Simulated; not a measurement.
# 2H-MoSSe under 1T-SnO2, AB: gap against displacement field D/eps0, fitted and tested on a withheld row

System: 2H-MoSSe under 1T-SnO2, AB, 1 Se, 1 Mo, 1 S, 2 O and 1 Sn in the cell. Cell as run: a = 3.220, b = 3.220, c = 46.113 Å, angles 90.0, 90.0, 120.0°, 6 atoms. From the study “The stack of 2H-MoSSe under 1T-SnO2, shifted by a third of the diagonal between two gates”.

Method: plane-wave DFT, PBE-D3(BJ), built-in PAW; response to a displacement field between two gates. Spin-orbit coupling is left out, which matters for the bands of elements this heavy.

The smaller of the gaps on the path and on the k-mesh, counted as 0 under 0.03 eV.

Computed values, one withheld:

```csv
displacement field D/eps0 (V/nm),gap (eV)
-1.8095,0.9068
0,1.0419
0.90476,1.1152
1.8095,1.1921
2.7143,?
3.619,1.3559
```

Q: What gap should the row at displacement field D/eps0 = 2.7143 V/nm hold? Fit a suitable law to the other rows.

**Law.** A field shifts band edges to first order where they sit on different layers and to second order through mixing, so the gap is fitted as a parabola in the field. In symbols, E_g = c0 + c1 D + c2 D², with gap in eV.

**Fit.** Least squares on 5 rows gives c0 = 1.04212, c1 = 0.078792 and c2 = 0.0021917.

```csv
displacement field D/eps0 (V/nm),computed,fit,computed − fit
-1.8095,0.9068,0.90672,0.00008
0,1.0419,1.04212,-0.00022
0.90476,1.1152,1.11520,0.00000
1.8095,1.1921,1.19187,0.00023
3.619,1.3559,1.35597,-0.00007
```

The linear term is 0.0788 eV per V/nm and the quadratic one 0.00219 eV per (V/nm)².

**Prediction.** At displacement field D/eps0 = 2.7143 V/nm the law predicts 1.27213 eV. The computed value is 1.2724 eV, 0.00027 above the prediction (under 0.1 % of it). The row lies between fitted rows, so this is an interpolation. The miss is 1.8 times the rms residual of the fit, 0.00015.

Wall times in the study that this comes from, which may hold more runs than are used here (PBE-D3(BJ), SnMoSeSO2, 6 atoms, k-mesh 24×24×1, cutoff 420 eV), all on 4 threads of Intel Xeon Platinum 8488C (Sapphire Rapids), shared host:

| run | runs | wall time |
| --- | --- | --- |
| SCF, bands and DOS | 3 | 34 to 67 s each |
| SCF and bands | 3 | 36 to 37 s each |

[Logs are printed without paths, hosts, clocks, repeated set-up lines and the standing remarks that a program may print on its own settings, such as how far it seeks lower states.]

[Hosts, paths, dates, database ids (printed as entryN), source tags and the programs' standing remarks are cut or masked in the printed files.]

[Maps of the electrostatic potential energy from the program leave out the sawtooth potential of an applied field or a dipole correction, so their vacuum need not be flat; planar profiles and work functions include it.]
